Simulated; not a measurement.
## Sr(110): dipole of the cell against applied field, fitted and tested on a withheld row

System: Sr(110), 6 Sr in the cell. Cell as run: a = 6.080, b = 4.299, c = 28.748 Å, angles 90.0, 90.0, 90.0°, 6 atoms. From the study “How Sr(110) screens a field”.

Method: plane-wave DFT, PBE, built-in PAW; screening of a field by a metal slab. The program's warnings: xc potential rough in thin density. The atoms are held at bulk positions with the tabulated experimental lattice constant.

Results; the value marked ? is withheld:

```csv
applied field (V/Å),dipole of the cell (e·Å)
-0.1,-0.2286
-0.03,-0.0685
0,0.0000
0.03,0.0685
0.1,?
0.15,0.3430
```

**Question.** Fit the rows given and predict the dipole of the cell at applied field = 0.1 V/Å.

**Law.** In a weak field the induced dipole is proportional to the field, so the points should lie on a straight line whose intercept is the permanent dipole. In symbols, p = c0 + c1 F, with dipole of the cell in e·Å.

**Fit.** Least squares on 5 rows: the means are 0.01 for F and 0.02288 for the value; the sums about the means are Sxx = 0.0338 and Sxy = 0.077276. So c1 = Sxy/Sxx = 2.28627 and c0 = 0.02288 − c1 × 0.01 = 1.7278e-5.

```csv
applied field (V/Å),computed,fit,computed − fit
-0.1,-0.2286,-0.22861,0.00001
-0.03,-0.0685,-0.06857,0.00007
0,0.0000,0.00002,-0.00002
0.03,0.0685,0.06861,-0.00011
0.15,0.3430,0.34296,0.00004
```

The slope, 2.29 e Å²/V, is the response of the cell; times 14.40 eV Å it is a polarisability volume α of 32.9 Å³. Over the cell's area of 26.14 Å², 4πα/A = 15.8 Å, which in a slab model is d (1 − 1/ε).

**Prediction.** At applied field = 0.1 V/Å the law predicts 0.22864 e·Å. The computed value is 0.2286 e·Å, within one unit of its last digit of the prediction. The row lies between fitted rows, so this is an interpolation. The miss is of the size of the rounding of the printed values.

Measured cost of this study's runs, whether or not they are used above (SCF, PBE, Sr, 6 atoms, k-mesh 8×12×1, cutoff 420 eV): 6 runs, 44 to 50 s each, on 2 threads of Intel Xeon 6975P-C (Granite Rapids), shared host.

[Logs are printed without paths, hosts, clocks, repeated set-up lines and the standing remarks that a program may print on its own settings, such as how far it seeks lower states.]

[Hosts, paths, dates, database ids (printed as entryN), source tags and the programs' standing remarks are cut or masked in the printed files.]

[Maps of the electrostatic potential energy from the program leave out the sawtooth potential of an applied field or a dipole correction, so their vacuum need not be flat; planar profiles and work functions include it.]
